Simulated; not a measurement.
## Gaps and forces of random alloy of the diamond Si-Ge line, x = 0.25 (64 atoms) up the ladder of functionals

Wanted: a ladder of functionals for random alloy of the diamond Si-Ge line, x = 0.25 (64 atoms) at one geometry.

Calculated with an electronic-structure code; Kohn-Sham DFT, PBE, PAW (set soft_2), plane waves.

## (1) The structure

The cell holds 64 atoms: 48 Si and 16 Ge. Its edges and angles: a = 11.084 Å, b = 11.084 Å, c = 11.084 Å, α = 90.0°, β = 90.0°, γ = 90.0°. It derives from Si (diamond Si-Ge) and Ge, repeated 2×2×2. Diamond Si-Ge: 64 atoms, 16 of 64 Si sites given to Ge at random, cell and internal coordinates interpolated linearly between the end members (Vegard's rule); not relaxed, displaced by a Gaussian of 0.02 Å. Lattice constants are starting values near those of PBE.

Before any run, some limits are plain. The host structure and its lattice constant were typed by rule, without a check against the phase diagram. Only the Γ point is sampled, in a cell whose shortest periodic width is 11 Å.

## (2) Plane-wave single point

This run is the reference for what follows, at a cutoff of 420 eV.

File input.yaml:

```yaml
crystal:
  lattice:
    - [11.0835, 0.0, 0.0]
    - [0.0, 11.0835, 0.0]
    - [0.0, 0.0, 11.0835]
  atoms:
    - { symbol: Si, position: [0.00293, 0.9989, 0.99905] }
    - { symbol: Si, position: [0.12306, 0.12656, 0.12085] }
    - { symbol: Si, position: [0.00315, 0.24863, 0.25058] }
    - { symbol: Si, position: [0.12455, 0.37764, 0.37128] }
    - { symbol: Ge, position: [0.24942, 0.99931, 0.25205] }
    - { symbol: Si, position: [0.37302, 0.12469, 0.37342] }
    - { symbol: Si, position: [0.25008, 0.25105, 0.99801] }
    - { symbol: Si, position: [0.37707, 0.37663, 0.12591] }
    - { symbol: Ge, position: [0.00163, 0.99877, 0.49978] }
    - { symbol: Ge, position: [0.12331, 0.12452, 0.62596] }
    - { symbol: Si, position: [0.99875, 0.24928, 0.74876] }
    - { symbol: Si, position: [0.12347, 0.37379, 0.87498] }
    - { symbol: Ge, position: [0.24798, 0.00042, 0.753] }
    - { symbol: Si, position: [0.37634, 0.12465, 0.8734] }
    - { symbol: Si, position: [0.24865, 0.25305, 0.50009] }
    - { symbol: Ge, position: [0.37385, 0.37534, 0.62879] }
    - { symbol: Si, position: [0.00022, 0.50111, 0.00054] }
    - { symbol: Si, position: [0.12436, 0.62294, 0.12437] }
    - { symbol: Si, position: [0.99962, 0.75106, 0.25151] }
    - { symbol: Si, position: [0.12668, 0.87552, 0.3766] }
    - { symbol: Ge, position: [0.24864, 0.50226, 0.25093] }
    - { symbol: Si, position: [0.37446, 0.62588, 0.37486] }
    - { symbol: Si, position: [0.25204, 0.75274, 0.00394] }
    - { symbol: Si, position: [0.37248, 0.87239, 0.12409] }
    - { symbol: Si, position: [0.00029, 0.50158, 0.50057] }
    - { symbol: Si, position: [0.12135, 0.62445, 0.62649] }
    - { symbol: Si, position: [0.00042, 0.75138, 0.7496] }
    - { symbol: Ge, position: [0.12464, 0.87534, 0.87574] }
    - { symbol: Si, position: [0.25036, 0.50021, 0.74879] }
    - { symbol: Si, position: [0.37568, 0.62522, 0.87704] }
    - { symbol: Ge, position: [0.25216, 0.75033, 0.49932] }
    - { symbol: Si, position: [0.37385, 0.87576, 0.62514] }
    - { symbol: Si, position: [0.49938, 8.0e-05, 0.99888] }
    - { symbol: Ge, position: [0.62626, 0.12419, 0.12721] }
    - { symbol: Si, position: [0.50073, 0.25107, 0.24802] }
    - { symbol: Si, position: [0.62531, 0.37634, 0.37328] }
    - { symbol: Si, position: [0.74952, 6.0e-05, 0.24752] }
    - { symbol: Ge, position: [0.87557, 0.12653, 0.37345] }
    - { symbol: Ge, position: [0.75063, 0.24763, 0.99993] }
    - { symbol: Si, position: [0.87208, 0.37702, 0.12574] }
    - { symbol: Si, position: [0.49996, 0.9986, 0.5023] }
    - { symbol: Si, position: [0.62855, 0.12165, 0.62723] }
    - { symbol: Si, position: [0.50294, 0.25061, 0.74784] }
    - { symbol: Ge, position: [0.62656, 0.37467, 0.87391] }
    - { symbol: Si, position: [0.74778, 0.00099, 0.75143] }
    - { symbol: Si, position: [0.87387, 0.12594, 0.87294] }
    - { symbol: Si, position: [0.75145, 0.25008, 0.49966] }
    - { symbol: Ge, position: [0.87482, 0.37657, 0.62635] }
    - { symbol: Ge, position: [0.50096, 0.50025, 0.00014] }
    - { symbol: Si, position: [0.62612, 0.62542, 0.12623] }
    - { symbol: Si, position: [0.49944, 0.74561, 0.25187] }
    - { symbol: Si, position: [0.62895, 0.8758, 0.37482] }
    - { symbol: Si, position: [0.74975, 0.49979, 0.25003] }
    - { symbol: Si, position: [0.87298, 0.62407, 0.3732] }
    - { symbol: Si, position: [0.75045, 0.74946, 0.00089] }
    - { symbol: Ge, position: [0.87468, 0.87678, 0.12539] }
    - { symbol: Si, position: [0.50395, 0.49658, 0.49883] }
    - { symbol: Si, position: [0.62663, 0.62956, 0.62455] }
    - { symbol: Si, position: [0.50008, 0.74959, 0.7524] }
    - { symbol: Si, position: [0.62448, 0.87623, 0.87442] }
    - { symbol: Si, position: [0.7477, 0.50057, 0.75091] }
    - { symbol: Ge, position: [0.87733, 0.6248, 0.87389] }
    - { symbol: Si, position: [0.75102, 0.75043, 0.50051] }
    - { symbol: Si, position: [0.87487, 0.87709, 0.62567] }
kpoints:
  mp_grid: { grid: [1, 1, 1] }
hamiltonian:
  xc: pbe
scf:
  occupations: { method: fermi_dirac, width: 0.025 }
output:
  forces: true
  stress: true
  populations: true
  dos:
    method: { smearing: { sigma: 0.08 } }
    de: 0.1
    projected: { site_lists: { Ge: [Ge], Si: [Si] } }
  eigenvalues: true
  write_density: true
  write_potential: true
  volumetric_format: npy
```

On the command line:

```console
dft run input.yaml --threads 4 --pin off --max-ram 15872MiB --backend cpu --events-out ev --progress --plain --runs-dir out
```

Numbers of over 12 decimals in the logs are rounded to 6 here.

The program printed:

```text
Engine: dft, x86_64-unknown-linux-gnu
Pseudopotentials: kind: paw
Pseudopotential: Si, paw, valence charge 4, recommended cutoff 420 eV (normal), Si.paw
Pseudopotential: Ge, paw, valence charge 14, recommended cutoff 420 eV (normal), Ge.paw
[... 5 lines on functional and potentials left out ...]
Crystal: 64 atoms, lattice volume = 1361.541 Å³
Basis set: ecut = 420 eV, 26745 PW (Γ), exchange–correlation on 150×150×150 points (8 copies of the dense FFT grid, shifted against one another)
Bands: 272, of which v1, the nominal top of the filled ones, is band 208 counted from 1 (207 counted from 0)
Symmetry: 1 space group operations
Space group: P1 (ITA 1), of the structure as read, at distance tolerance 1.1e-4 Å
k-points: 1
[... 5 lines on functional and potentials left out ...]
Initial density: superposition of atomic densities (neutral atoms: chi_scale 0, normalization atom), corrected by the library's trained network
Initial wavefunctions: pseudopotential atomic-orbital guess
Functional: x = pbe(κ = 0.804, μ = 0.219515), c = pbe(β = 0.066725)
SCF iter   1: F=—  HF=-99229.906170 eV  |F-HF|=—  |Δ(HF+E_count)|=         —  Δρ=1.84e-3  dr2=6.95e-2  ethr=1.77e-3  ⟨swp⟩=7.0  Hψ=1204  notcnv=0  defer=19
preconditioner: auto → Resta (q_TF=auto, 2.239 Å⁻¹)  ε∞=5.1  [insulator: Δε(μ)=0.659 eV  Ē_g=7.910 eV  σ=0.025 eV  W_gap=1.00  n_scr=250 (ndim 8)  ℏωp=16.1 eV  f_vac=0.000  D(μ)=0.00/eV (n_scr^D=0)  ε∞_Penn≈5.1]
SCF iter   2: F=—  HF=-99229.890471 eV  |F-HF|=—  |Δ(HF+E_count)|=   1.57e-2  Δρ=1.13e-3  dr2=2.67e-2  ethr=1.67e-5  ⟨swp⟩=2.0  Hψ=527  notcnv=0  defer=48
SCF iter   3: F=—  HF=-99229.890933 eV  |F-HF|=—  |Δ(HF+E_count)|=   4.62e-4  Δρ=6.55e-4  dr2=5.46e-3  ethr=6.43e-6  ⟨swp⟩=2.0  Hψ=441  notcnv=0  defer=48
SCF iter   4: F=—  HF=-99229.886331 eV  |F-HF|=—  |Δ(HF+E_count)|=   4.60e-3  Δρ=2.04e-4  dr2=4.94e-4  ethr=1.31e-6  ⟨swp⟩=2.0  Hψ=432  notcnv=0  defer=48
SCF iter   5: F=—  HF=-99229.886585 eV  |F-HF|=—  |Δ(HF+E_count)|=   2.54e-4  Δρ=5.73e-5  dr2=4.83e-5  ethr=1.19e-7  ⟨swp⟩=2.0  Hψ=432  notcnv=0  defer=48
SCF iter   6: F=—  HF=-99229.885989 eV  |F-HF|=—  |Δ(HF+E_count)|=   5.97e-4  Δρ=1.13e-5  dr2=1.72e-6  ethr=1.16e-8  ⟨swp⟩=2.0  Hψ=432  notcnv=0  defer=48
SCF iter   7: F=—  HF=-99229.885992 eV  |F-HF|=—  |Δ(HF+E_count)|=   3.62e-6  Δρ=3.58e-6  dr2=2.06e-7  ethr=4.12e-10  ⟨swp⟩=2.0  Hψ=432  notcnv=0  defer=48
SCF iter   8: F=-99229.885992 eV  HF=-99229.885992 eV  |F-HF|=8.15e-9  |Δ(HF+E_count)|=   3.26e-9  Δρ=1.40e-6  dr2=1.93e-8  ethr=2.40e-11  ⟨swp⟩=21.0  Hψ=2428  notcnv=0
SCF 1 converged in 8 iterations: F = -99229.885992 eV  dr2 = 1.93e-8
  greatest PAW one-centre occupation: 0.998 electrons in one spin orbital (limit 2), on the Ge atom at site 12 (counted from 0), in its partial waves of l = 2
SCF converged after 8 iterations
Free energy (F): -99229.885992 eV
Harris-Foulkes:  -99229.885992 eV  (|F-HF|=8.15e-9)
Internal energy: -99229.885987 eV  (E = F + TS)
E sigma→0 (E₀):  -99229.885990 eV
Entropy (-TS):   -0.000005 eV (-0.000 meV/atom)
Fermi energy:    6.968937 eV
--- Per-component energies (eV) ---
  E_band       = -2436.254792
  E_kinetic    = 3715.518670
  E_local      = -51613.929848  (includes V_loc(G=0)·N_el)
  E_nonlocal   = 7943.121278
  E_hartree    = 22969.387728
  E_xc         = -3847.411406
  E_vxc        = -3264.605529  (∫ρ·V_xc dr)
  E_paw        = -56946.433743  (= ΣΔE_a)
  E_vpaw       = -5155.155339  (= ΣTr[D̂ρ^β])
  E_aug_tail   = 0.004453  (compensation charges beyond the density's cutoff)
  E_ewald      = -21450.143119
  E_smearing   = -0.000005  (= −TS)
  E_closure    = 0.000000  (closes the sum)
  Σ components = -99229.885992   (vs F -99229.885992, Δ=0.00e0)
--- Forces (eV/Å), atoms counted from 1 ---
  atom   1  Si    -0.67289712     0.73950619    -0.06340922
  atom   2  Si     0.28189549     0.02501802     0.17987472
  atom   3  Si    -0.23777339     0.62463858    -0.62754953
  atom   4  Si    -0.21510225    -0.42511659     0.81372816
  atom   5  Ge    -0.19735329     0.14436516    -0.62695040
  atom   6  Si     0.61194942     0.51406590     0.62618235
  atom   7  Si     0.24377218    -0.00906958     0.15052163
  atom   8  Si    -0.39828114    -0.50855230    -0.11632922
  atom   9  Ge    -0.31334067    -0.30330205    -0.07621413
  atom  10  Ge     0.26144378     0.67501818    -0.16083253
  atom  11  Si    -0.01575877     0.14646969     0.58713853
  atom  12  Si     0.09722706     0.17600496    -0.12221324
  atom  13  Ge     0.77138929     0.05631452    -0.39607312
  atom  14  Si     0.26011507     0.47732531     0.29634199
[...]
atom  63  Si     0.19294310     0.14404516    -0.11880740
  atom  64  Si    -0.24408003    -0.36864966     0.23706259
  max |Σ_I F_I| component: 1.92e-6 eV/Å
--- Stress (GPa, compression-positive) ---
        0.294627       0.093412      -0.119850
        0.093412       0.313283       0.128339
       -0.119850       0.128339       0.312164
  P = ⅓ Tr σ = 0.3067 GPa (3.067 kbar)
--- Band table (eV) ---
  k-point 0: bands = ["-17.8467", "-17.8420", "-17.8129", "-17.8033", [... 256 levels ...], "10.9284", "10.9465", "10.9670", "10.9856", "11.0180", "11.0513", "11.1324", "11.1463", "11.1815", "11.1915", "11.2087", "11.2126"]
--- Löwdin populations: 64 sites ---
  site symbol       q [e]
     0     Si      3.9270
     1     Si      3.9499
     2     Si      3.9465
[...]
63     Si      3.9528
  spilling = 0.004881 (of n_electrons = 416.000000)
```

It took 15 s on 4 threads of Intel Xeon Platinum 8259CL at 2.50GHz (Skylake/Cascade Lake), shared host; peak memory 1.4 GiB; 43 s of CPU time.

The run gave:

| Quantity | Value |
| --- | --- |
| free energy | -99229.8860 eV |
| free energy per atom | -1550.4670 eV/atom |
| SCF cycles | 8 |
| pressure | 0.3067 GPa |
| r.m.s. force component | 0.3636 eV/Å |
| longest force | 1.023 eV/Å |
| Fermi energy | 6.969 eV |
| gap (highest filled to lowest empty level) | 0.6453 eV |
| spilling of the projection | 0.004881 |

The r.m.s. force component of 0.36 eV/Å and the pressure of 0.31 GPa set the scale for the differences below.

## (3) Functional HSE06

HSE06 mixes in a quarter of exact exchange at short range, which counters self-interaction, at a higher cost.

This step: Kohn-Sham DFT, HSE06, PAW (set soft_2), plane waves.

input.yaml: that of step 2 with these lines changed.

```diff
@@ -10,3 +10,3 @@
 hamiltonian:
-  xc: pbe
+  xc: hse06
 scf:
@@ -22,4 +22 @@
   eigenvalues: true
-  write_density: true
-  write_potential: true
-  volumetric_format: npy
```

The program printed:

```text
Warning: output.stress: scf.convergence.dr2_threshold = 1e-7 eV (the SCF's general default) is looser than the 1.6e-9 eV advised for a printed stress (1e-10 eV for each atom of the cell: 64, of which 16 are counted). What an SCF threshold leaves in a stress goes as its square root, and in the free energy as the threshold itself, and one threshold admits the most on a small cell: [...]
Warning: output.stress: scf.exx.energy_threshold = 1e-6 eV is looser than the 1.6e-7 eV advised for a stress under a hybrid functional (1e-8 eV for each atom of the cell: 64, of which 16 are counted). Every SCF of the exchange loop can meet its threshold on dr2 while the loop round them stops early: [...]
exact exchange: scf.exx.singularity resolves to wigner_seitz, which cuts the screened interaction at the faces of the exchange supercell's Wigner-Seitz cell, so that each pair interacts once, at the shortest of its separations (the periodic images that this leaves out come, [...]
[...]
Crystal: 64 atoms, lattice volume = 1361.541 Å³
Basis set: ecut = 420 eV, 26745 PW (Γ), exchange–correlation on 150×150×150 points (8 copies of the dense FFT grid, shifted against one another)
Bands: 272, of which v1, the nominal top of the filled ones, is band 208 counted from 1 (207 counted from 0)
Symmetry: 1 space group operations
[...]
k-points: 1
[...]
SCF iter   1: F=—  HF=-99229.774316 eV  |F-HF|=—  |Δ(HF+E_count)|=         —  Δρ=1.76e-3  dr2=6.20e-2  ethr=1.77e-3  ⟨swp⟩=8.0  Hψ=1253  notcnv=0
[...]
SCF iter   4: F=—  HF=-99229.773814 eV  |F-HF|=—  |Δ(HF+E_count)|=   6.15e-4  Δρ=8.03e-5  dr2=5.82e-5  ethr=1.47e-8  ⟨swp⟩=6.0  Hψ=1431  notcnv=0  defer=18
SCF iter   5: F=-99229.773884 eV  HF=-99229.773887 eV  |F-HF|=2.37e-6  |Δ(HF+E_count)|=   7.26e-5  Δρ=2.38e-5  dr2=1.39e-5  ethr=1.40e-8  ⟨swp⟩=6.0  Hψ=709  notcnv=0  defer=14
SCF 1 stopped early in 5 iterations: F = -99229.773884 eV  dr2 = 1.39e-5
[...]
Exchange kernel: α = 0.2500, screened, ω = 0.2079 Å⁻¹, Wigner–Seitz truncation, v(0) = 951.1248 eV·Å³, q-mesh 1×1×1, nearest image of the exchange supercell L = 11.08 Å, pair-density grid 48×48×48, without the augmentation charges, whose exchange is taken in its separable form (sized by the pseudopotential files, [...]
Frozen-core exchange: fock
SCF iter   1: F=—  HF=-99267.837273 eV  |F-HF|=—  |Δ(HF+E_count)|=         —  Δρ=6.70e-3  dr2=2.72e-1  ethr=3.34e-8  ⟨swp⟩=18.0  Hψ=1923  notcnv=0
[...]
SCF iter   7: F=—  HF=-99267.791723 eV  |F-HF|=—  |Δ(HF+E_count)|=   4.05e-3  Δρ=1.48e-4  dr2=7.71e-4  ethr=3.12e-8  ⟨swp⟩=5.0  Hψ=890  notcnv=0
SCF iter   8: F=-99267.791533 eV  HF=-99267.791537 eV  |F-HF|=4.08e-6  |Δ(HF+E_count)|=   1.87e-4  Δρ=2.03e-5  dr2=1.66e-5  ethr=3.12e-8  ⟨swp⟩=4.0  Hψ=631  notcnv=0
SCF 2 stopped early in 8 iterations: F = -99267.791533 eV  dr2 = 1.66e-5
  Residual-converged pass: ⟨swp⟩=5.0  Hψ=785  notcnv=0  max |occ|·‖R‖ = 6.3e-6 eV (tolerance 6.7e-6 eV)  dr2=1.70e-5  dr2_onsite=1.09e-6  max |Δocc| = 4.4e-16
[...]
hybrid outer 1: dexx = +1.754e-1 eV, tail = 2.86e-4 eV
[...]
Frozen-core exchange: fock
SCF iter   1: F=—  HF=-99267.793002 eV  |F-HF|=—  |Δ(HF+E_count)|=         —  Δρ=3.64e-5  dr2=1.70e-5  ethr=3.44e-7  ⟨swp⟩=12.0  Hψ=793  notcnv=0
[...]
SCF iter   6: F=—  HF=-99267.793007 eV  |F-HF|=—  |Δ(HF+E_count)|=   2.48e-8  Δρ=3.61e-7  dr2=5.62e-9  ethr=2.77e-11  ⟨swp⟩=5.0  Hψ=592  notcnv=0  defer=17
SCF iter   7: F=-99267.793007 eV  HF=-99267.793007 eV  |F-HF|=1.18e-9  |Δ(HF+E_count)|=   3.46e-9  Δρ=1.41e-7  dr2=1.12e-9  ethr=1.44e-12 (applied; sched 1.24e-12)  ⟨swp⟩=6.0  Hψ=649  notcnv=0  defer=7
SCF 3 converged in 7 iterations: F = -99267.793007 eV  dr2 = 1.12e-9
[...]
hybrid outer 2: dexx = +6.583e-6 eV, tail = 4.65e-8 eV, Δε = 2.42e-3 eV (about 4.16e-5 eV left of the loop's levels), ΔF = 4.12e-3 eV/Å (tail 3.21e-4)
hybrid SCF converged: 2 outer / 15 inner (+5 warm-up), last move |dexx| = 6.58e-6 eV, tail = 4.65e-8 eV
Stability not checked: this state was not tested for a lower state beside it, because the functional holds exact exchange (a hybrid, or Hartree-Fock), whose exchange loop this test does not read (fock_operator; see scf.lower_state_search)
Free energy (F): -99267.793007 eV
Frozen-core exchange: fock
[...]
Internal energy: -99267.793007 eV  (E = F + TS)
E sigma→0 (E₀):  -99267.793007 eV
Fermi energy:    6.904611 eV
[...]
Σ components = -99267.793007   (vs F -99267.793007, Δ=0.00e0)
--- Forces (eV/Å), atoms counted from 1 ---
  atom   1  Si    -0.71762309     0.73264300    -0.06916418
  atom   2  Si     0.32848938    -0.00642984     0.22315327
  atom   3  Si    -0.28995936     0.64105612    -0.64154092
  atom   4  Si    -0.19896017    -0.42207084     0.84653050
[...]
atom  64  Si    -0.22831300    -0.36659467     0.21656658
  max |Σ_I F_I| component: 1.52e-4 eV/Å
--- Stress (GPa, compression-positive) ---
       -1.547440       0.097439      -0.122611
        0.097439      -1.530449       0.132894
       -0.122611       0.132894      -1.528950
  P = ⅓ Tr σ = -1.5356 GPa (-15.356 kbar)
--- Band table (eV) ---
[...]
--- Löwdin populations: 64 sites ---
  site symbol       q [e]
     0     Si      3.9272
     1     Si      3.9489
     2     Si      3.9460
[...]
63     Si      3.9507
  spilling = 0.005163 (of n_electrons = 416.000000)
```

Run time: 2.7 min. Hardware: 4 threads; peak memory 3.4 GiB.

The program notes that the exchange threshold is loose for the stress and the SCF threshold is loose for the stress.

Forces differ from the reference by 23 meV/Å r.m.s., 6.2 % of their size; the pressure by -1.8 GPa and the gap by +0.61 eV. It took 2.7 min and 20 cycles; the reference's time can't be set against it, since the two runs asked for unlike analyses.

Read from the output:

- free energy: -99267.7930 eV
- free energy per atom: -1551.0593 eV/atom
- SCF cycles: 20
- pressure: -1.536 GPa
- r.m.s. force component: 0.3719 eV/Å
- longest force: 1.063 eV/Å
- Fermi energy: 6.905 eV
- gap (highest filled to lowest empty level): 1.252 eV
- spilling of the projection: 0.005163

Length of the force by element:

| element | coordination | atoms | mean length of the force (eV/Å) | spread | least | most |
| --- | --- | --- | --- | --- | --- | --- |
| Ge | all | 16 | 0.514 | 0.206 | 0.188 | 0.871 |
| Si | all | 48 | 0.627 | 0.239 | 0.170 | 1.06 |

Löwdin charges by element (they lack the spilled electrons, 0.034 e an atom on average):

| element | coordination | atoms | mean charge (e) | spread | least | most |
| --- | --- | --- | --- | --- | --- | --- |
| Ge | all | 16 | -0.0267 | 0.0177 | -0.0483 | -8.0e-4 |
| Si | all | 48 | 0.0536 | 0.0179 | 0.0279 | 0.101 |

Charge against the make-up of the first shell:

| Ge neighbours of Ge | atoms | mean charge (e) |
| --- | --- | --- |
| 0 | 7 | -0.045 |
| 1 | 4 | -0.023 |
| 2 | 5 | -0.004 |

States in the cell by windows of 1 eV, zero at the Fermi level; the larger projections on atomic orbitals stand beside the total:

| from (eV) | to (eV) | total | Si p | Ge p | Si s | Ge s |
| --- | --- | --- | --- | --- | --- | --- |
| -18 | -15 | 0.0 | 0.0 | 0.0 | 0.0 | 0.0 |
| -15 | -14 | 0.4 | 0.0 | 0.0 | 0.2 | 0.1 |
| -14 | -13 | 3.5 | 0.4 | 0.1 | 1.5 | 1.4 |
| -13 | -12 | 13.9 | 2.7 | 1.0 | 6.0 | 4.1 |
| -12 | -11 | 28.3 | 5.7 | 2.0 | 15.7 | 4.7 |
| -11 | -10 | 0.0 | 0.0 | 0.0 | 0.0 | 0.0 |
| -10 | -9 | 34.7 | 9.8 | 3.4 | 16.1 | 5.1 |
| -9 | -8 | 9.3 | 4.6 | 1.5 | 2.7 | 0.4 |
| -8 | -7 | 3.4 | 1.4 | 0.4 | 0.9 | 0.7 |
| -7 | -6 | 20.6 | 8.3 | 2.9 | 7.7 | 1.6 |
| -6 | -5 | 0.0 | 0.0 | 0.0 | 0.0 | 0.0 |
| -5 | -4 | 60.0 | 39.4 | 13.0 | 5.5 | 1.5 |
| -4 | -3 | 12.0 | 9.0 | 2.9 | 0.0 | 0.0 |
| -3 | -2 | 50.0 | 37.6 | 11.8 | 0.0 | 0.0 |
| -2 | -1 | 14.0 | 9.8 | 4.0 | 0.0 | 0.0 |
| -1 | 0 | 6.0 | 4.2 | 1.6 | 0.0 | 0.0 |
| 0 | 1 | 13.9 | 5.9 | 1.5 | 3.0 | 1.4 |
| 1 | 2 | 18.1 | 7.4 | 2.2 | 5.7 | 1.7 |
| 2 | 3 | 32.1 | 16.4 | 4.7 | 5.6 | 1.7 |
| 3 | 4 | 27.9 | 12.2 | 3.8 | 2.4 | 0.8 |

The curve was stored every 0.100 eV, coarse against its broadening of 0.08 eV, so these counts are rough.

The stored curve holds about 256 of the 416 electrons; the rest, give or take the few that broadening carries across the Fermi level, lie in deeper levels below its range.

The levels nearest the highest filled one (over half full), pooled over k-points and spins:

| level less the highest filled one (eV) | occupation |
| --- | --- |
| -1.34 | 2 |
| -1.33 | 2 |
| -1.30 | 2 |
| -0.0709 | 2 |
| -0.0676 | 2 |
| 0 | 2 |
| 1.25 | 0 |
| 1.27 | 0 |
| 1.29 | 0 |
| 1.31 | 0 |
| 1.34 | 0 |
| 1.36 | 0 |

(Part 1 of 3 ends here.)

[Logs are printed without paths, hosts, clocks, repeated set-up lines and the standing remarks that a program may print on its own settings, such as how far it seeks lower states.]

[Hosts, paths, dates, database ids (printed as entryN), source tags and the programs' standing remarks are cut or masked in the printed files.]
